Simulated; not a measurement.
# GeF2 (model cell, started as CdI2 type): phonon inputs changed

Aim: a phonon run on GeF2 (model cell, started as CdI2 type) at the usual settings, then tests of other inputs against it.

Main program and level: unnamed code; DFT PBEsol, scalar-relativistic, plane waves, PAW.

Most raw output is cut from this account.

The structure was built from a prototype and need not be the compound's stable phase.

## 1. The starting structure

Symmetry: P-3m1, No. 164, trigonal system. The conventional cell has a = 3.538 Å, b = 3.538 Å, c = 4.809 Å, α = 90.00°, β = 90.00°, γ = 120.00°. Nearest to Ge lie 6 F at 2.26 Å. F has 3 Ge at 2.26 Å nearest. Farther neighbours and most contacts between anions are not listed.

## 2. Zone-centre response

The cell comes from relaxations at this level that are not shown. The zone centre comes first: it holds the modes that light can see, as far as symmetry allows. The response to a homogeneous field gives the Born charges and the dielectric tensor, and its change with displacement the Raman tensors.

The input, input.yaml:

```yaml
crystal:
  lattice:
    - [3.5375511125, 0.0, 0.0]
    - [-1.7687755563, 3.0636091306, 0.0]
    - [0.0, 0.0, 4.8089206362]
  atoms:
    - { symbol: Ge, position: [0.0, 0.0, 0.0] }
    - { symbol: F, position: [0.3333333333, 0.6666666667, 0.2018225846] }
    - { symbol: F, position: [0.6666666667, 0.3333333333, 0.7981774154] }
kpoints:
  mp_grid: { grid: [9, 9, 6] }
hamiltonian:
  xc: pbesol
scf:
  occupations: { method: fixed }
output:
  eigenvalues: true
phonons:
  method: dfpt
  dielectric: true
  rigid_motions: translations
  raman: true
```

Run with:

```bash
> dft run input.yaml --threads 4 --pin off --max-ram 7168MiB --backend cpu --events-out ev --progress --plain --runs-dir out
```

It took 4 min on 4 threads of AMD EPYC 7R13 (Zen 3), shared host; peak memory 2 GiB.

Numbers from this step:

| Property | Result |
| --- | --- |
| gap on the k-mesh | 2.205 eV |
| volume per atom | 17.37 Å³ |
| sum-rule residual before enforcement | 1.02e-4 eV/Å² |
| miss of the charge sum rule | 3.66e-5 e |
| point group | -3m |
| highest optical mode at the zone centre (no LO-TO term) | 261.1 cm⁻¹ |
| lowest optical zone-centre mode | -164.2 cm⁻¹ |
| mean high-frequency dielectric constant | 3.037 |
| largest Born charge (third of the trace) | 3.127 e |
| top of the zone-centre spectrum with the field | 390.8 cm⁻¹ |

Without the LO-TO term. Patterns of degenerate modes are one choice out of their space. Modes at Γ, with each element's share of the kinetic energy (negative means imaginary):

```tsv
mode	frequency (cm⁻¹)	symmetry	Ge %	F %
1	-164.2	Eu	34	66
2	-164.2	Eu	34	66
3	0.0	acoustic	66	34
4	0.0	acoustic	66	34
5	0.0	acoustic	66	34
6	223.6	Eg	0	100
7	223.6	Eg	0	100
8	237.1	A2u	34	66
9	261.1	A1g	0	100
```

Displacements in mode 1 (-164.2 cm⁻¹), the largest set to 1:
```
Ge1  0.52  0.00  0.00
F2  -1.00  0.00  0.00
F3  -1.00  0.00  0.00
```

Displacements in mode 7 (223.6 cm⁻¹), the largest set to 1:
```
Ge1  0.00  0.00  0.00
F2   1.00 -0.51  0.00
F3  -1.00  0.51  0.00
```

Before it was imposed, the acoustic sum rule was missed by 1.0e-4 eV/Å² and the charge sum rule by 3.7e-5 e. Small misses are needed for a sound result but don't prove that mesh and cutoff are converged. The lowest optical mode is imaginary, 164.2i cm⁻¹, so the energy falls along it.

## 3. Response at finite wavevector

Stability and thermal properties need the whole zone. Linear response on a 3×3×2 q mesh gives force constants as far as a supercell of that size would, and the tensors from the zone-centre run are typed in so that the long-range dipole term is interpolated apart.

input.yaml, the sections that differ from step 2:

```yaml
phonons:
  method: dfpt
  qmesh: [3, 3, 2]
  temperatures: { t_max: 1000, t_step: 50 }
  qpath:
    path:
      - [[0.0, 0.0, 0.0], [0.5, 0.0, 0.0], [0.33333333, 0.33333333, 0.0], [0.0, 0.0, 0.0], [0.0, 0.0, 0.5], [0.5, 0.0, 0.5], [0.33333333, 0.33333333, 0.5], [0.0, 0.0, 0.5]]
      - [[0.5, 0.0, 0.5], [0.5, 0.0, 0.0]]
      - [[0.33333333, 0.33333333, 0.5], [0.33333333, 0.33333333, 0.0]]
    npoints: 10
  non_analytic_term:
    high_frequency_dielectric_tensor: [[3.4627, 0.0, 0.0], [0.0, 3.4627, 0.0], [0.0, 0.0, 2.1857]]
    born_effective_charges:
      - { species: Ge, tensor: [[4.0551, 0.0, 0.0], [0.0, 4.0551, 0.0], [0.0, 0.0, 1.2723]] }
      - { species: F, tensor: [[-2.0275, 0.0, 0.0], [0.0, -2.0275, 0.0], [0.0, 0.0, -0.6361]] }
      - { species: F, tensor: [[-2.0275, 0.0, 0.0], [0.0, -2.0275, 0.0], [0.0, 0.0, -0.6361]] }
    source: "zone-centre run at this cell"
# crystal, kpoints, hamiltonian, scf, output: as in step 2
```

Run time: 1.8 min. Hardware: 4 threads; peak memory 0.91 GiB; 6.7 min of CPU time.

Numbers from this step:

```yaml
sum_rule_residual_before_enforcement: 9.03e-5 eV/Å²
lowest_frequency_on_the_path: -218.9 cm⁻¹
highest_frequency_on_the_path_or_at_a_solved_wavevector: 390.8 cm⁻¹
lowest_mode_on_the_q_mesh_acoustic_modes_at_gamma_apart: -194.9 cm⁻¹
```

Frequencies (cm⁻¹) solved at each irreducible wavevector; negative means imaginary. Frequencies by wavevector, by row:

```tsv
q in reciprocal lattice units	star	mode 1	mode 2	mode 3	mode 4	mode 5	mode 6	mode 7	mode 8	mode 9
0 0 0	1	-164.2	-164.2	0	0	0	223.6	223.6	237.1	261.1
0 0 -0.5	1	-161.1	-161.1	8.5	8.5	13	221.7	221.7	260.4	290.6
0 0.3333 0	6	-192.1	-133.6	62.3	85.7	139	180.8	210.7	268.7	361.2
0 0.3333 -0.5	6	-192.9	-133.6	67.6	84.2	129.7	182.6	227.9	249.4	335.5
0.3333 0.3333 0	2	-194.9	-101.1	-101.1	58.4	148.3	148.3	233.6	233.6	340.8
0.3333 0.3333 -0.5	2	-191.6	-86.4	-86.4	73	154.8	154.8	222.9	222.9	333.8
```

Symmetry leaves 6 wavevectors to solve. The lowest mode among them, the acoustic zeros apart, lies at q = (0.333, 0.333, 0) and is imaginary, 194.9i cm⁻¹, so the energy falls along it. Between them the interpolated path dips to 219i cm⁻¹.

## 4. Test: Raman by displacements

The change under test: Raman by displacements. Against the base run the input also has its own field response in place of the typed tensors and a cap on SCF iterations.

input.yaml, the sections that differ from step 3:

```yaml
scf:
  occupations: { method: fixed }
  max_iter: 80
phonons:
  method: fd
  dielectric: true
  rigid_motions: translations
  supercell: [1, 1, 1]
  raman: true
# crystal, kpoints, hamiltonian, output: as in step 3
```

It took 0.04 s on 4 threads; peak memory 0.039 GiB.

The input was rejected at the start.

The program's message: “Error: invalid value for `phonons.raman`: set with method: fd — Raman tensors are formed of the response to a field inside a basis, which finite displacements do not solve; remove raman or use method: …”

The fault put into the input: Raman tensors asked of finite displacements.

## 5. Test: response accuracy high

The change under test: response accuracy high. The key sets when the response loops end. Against the base run the input also has a 2×2×2 q mesh, its own field response in place of the typed tensors and a 10×10×6 k mesh.

input.yaml, the sections that differ from step 4:

```yaml
kpoints:
  mp_grid: { grid: [10, 10, 6] }
scf:
  occupations: { method: fixed }
phonons:
  method: dfpt
  dielectric: true
  rigid_motions: translations
  qmesh: [2, 2, 2]
  temperatures: { t_max: 1000, t_step: 50 }
  qpath:
    path:
      - [[0.0, 0.0, 0.0], [0.5, 0.0, 0.0], [0.33333333, 0.33333333, 0.0], [0.0, 0.0, 0.0], [0.0, 0.0, 0.5], [0.5, 0.0, 0.5], [0.33333333, 0.33333333, 0.5], [0.0, 0.0, 0.5]]
      - [[0.5, 0.0, 0.5], [0.5, 0.0, 0.0]]
      - [[0.33333333, 0.33333333, 0.5], [0.33333333, 0.33333333, 0.0]]
    npoints: 10
  response_accuracy: high
# crystal, hamiltonian, output: as in step 4
```

Wall time 97 s (4 threads); peak memory 0.91 GiB.

Numbers from this step:

```yaml
gap_on_the_k_mesh: 2.244 eV
sum_rule_residual_before_enforcement: 9.56e-5 eV/Å²
miss_of_the_charge_sum_rule: 2.31e-5 e
lowest_frequency_on_the_path: -208.7 cm⁻¹
lowest_mode_on_the_q_mesh_acoustic_modes_at_gamma_apart: -208.7 cm⁻¹
```

Frequencies (cm⁻¹) solved at each irreducible wavevector; negative means imaginary. Frequencies by wavevector, by row:

```tsv
q in reciprocal lattice units	star	mode 1	mode 2	mode 3	mode 4	mode 5	mode 6	mode 7	mode 8	mode 9
0 0 0	1	-164.2	-164.2	0	0	0	223.6	223.6	237.1	261.1
0 0 -0.5	1	-161.1	-161.1	8.6	8.6	13	221.7	221.7	260.5	290.6
0 -0.5 0	3	-208.7	-203.7	52.3	105.6	151.5	164.2	201	287.4	341.9
0 -0.5 -0.5	3	-205.7	-205.6	60.3	101.9	154.7	168.9	203.7	267.4	335.7
```

Without the LO-TO term. Patterns of degenerate modes are one choice out of their space. Modes at Γ, with each element's share of the kinetic energy (negative means imaginary):

```tsv
mode	frequency (cm⁻¹)	symmetry	Ge %	F %
1	-164.2	Eu	34	66
2	-164.2	Eu	34	66
3	0.0	acoustic	66	34
4	0.0	acoustic	66	34
5	0.0	acoustic	66	34
6	223.6	Eg	0	100
7	223.6	Eg	0	100
8	237.1	A2u	34	66
9	261.1	A1g	0	100
```

With response accuracy high the modes at Γ move by less than 0.1 cm⁻¹.

## 6. Test: coarser exchange-correlation grid

The change under test: coarser exchange-correlation grid. A coarse grid for exchange and correlation breaks translation symmetry slightly, which shows in the acoustic modes. Against the base run the input also has a 2×2×2 q mesh, its own field response in place of the typed tensors and a 10×10×6 k mesh.

Edit input.yaml of step 5 so:

```diff
@@ -29,2 +29,3 @@
     npoints: 10
-  response_accuracy: high
+basis:
+  xc_grid: 1
```

Elapsed: 2.1 min, on 4 threads; peak memory 1.3 GiB; 7.6 min of CPU time.

Numbers from this step:

| Quantity | Value |
| --- | --- |
| sum-rule residual before enforcement | 0.03126 eV/Å² |
| miss of the charge sum rule | 9.48e-5 e |
| highest optical mode at the zone centre (no LO-TO term) | 261.2 cm⁻¹ |

Frequencies (cm⁻¹) solved at each irreducible wavevector; negative means imaginary. Frequencies by wavevector, by row:

```tsv
q in reciprocal lattice units	star	mode 1	mode 2	mode 3	mode 4	mode 5	mode 6	mode 7	mode 8	mode 9
0 0 0	1	-164.2	-164.2	0	0	0	223.6	223.6	237.1	261.2
0 0 -0.5	1	-161.6	-161.6	-3	-3	20	221.2	221.2	261.5	291.2
0 -0.5 0	3	-208.7	-203.7	52.4	105.6	151.7	164.2	201.2	287.4	341.8
0 -0.5 -0.5	3	-206.2	-206.1	60.9	101.5	155.9	168.3	205	267.7	335.5
```

Without the LO-TO term. Patterns of degenerate modes are one choice out of their space. Modes at Γ, with each element's share of the kinetic energy (negative means imaginary):

```tsv
mode	frequency (cm⁻¹)	symmetry	Ge %	F %
1	-164.2	Eu	34	66
2	-164.2	Eu	34	66
3	0.0	acoustic	66	34
4	0.0	acoustic	66	34
5	0.0	acoustic	66	34
6	223.6	Eg	0	100
7	223.6	Eg	0	100
8	237.1	A2u	34	66
9	261.2	A1g	0	100
```

With coarser exchange-correlation grid the modes at Γ move by up to 0.1 cm⁻¹.

## 7. Outcome

- highest optical mode at the zone centre (no LO-TO term), base: 261 cm⁻¹
- lowest optical zone-centre mode, base: -164 cm⁻¹
- highest optical mode at the zone centre (no LO-TO term), response accuracy high: 261 cm⁻¹
- lowest optical zone-centre mode, response accuracy high: -164 cm⁻¹
- highest optical mode at the zone centre (no LO-TO term), coarser exchange-correlation grid: 261 cm⁻¹
- lowest optical zone-centre mode, coarser exchange-correlation grid: -164 cm⁻¹

In words: With Raman by displacements the run was refused at the start: Raman tensors asked of finite displacements. With response accuracy high the modes at Γ move by less than 0.1 cm⁻¹. With coarser exchange-correlation grid the modes at Γ move by up to 0.1 cm⁻¹. The base run itself has imaginary modes: it ran to its end, but the structure is not a minimum. The program warns that the interpolation holds no quadrupole term, so branches close to Γ can be off in this crystal. The starting cell was built on a prototype and not taken from a measurement, so the phase need not exist. These are harmonic frequencies at zero temperature: anharmonic shifts, linewidths and thermal expansion are left out.

[Logs are printed without paths, hosts, clocks, repeated set-up lines and the standing remarks that a program may print on its own settings, such as how far it seeks lower states.]

[Hosts, paths, dates, database ids (printed as entryN), source tags and the programs' standing remarks are cut or masked in the printed files.]
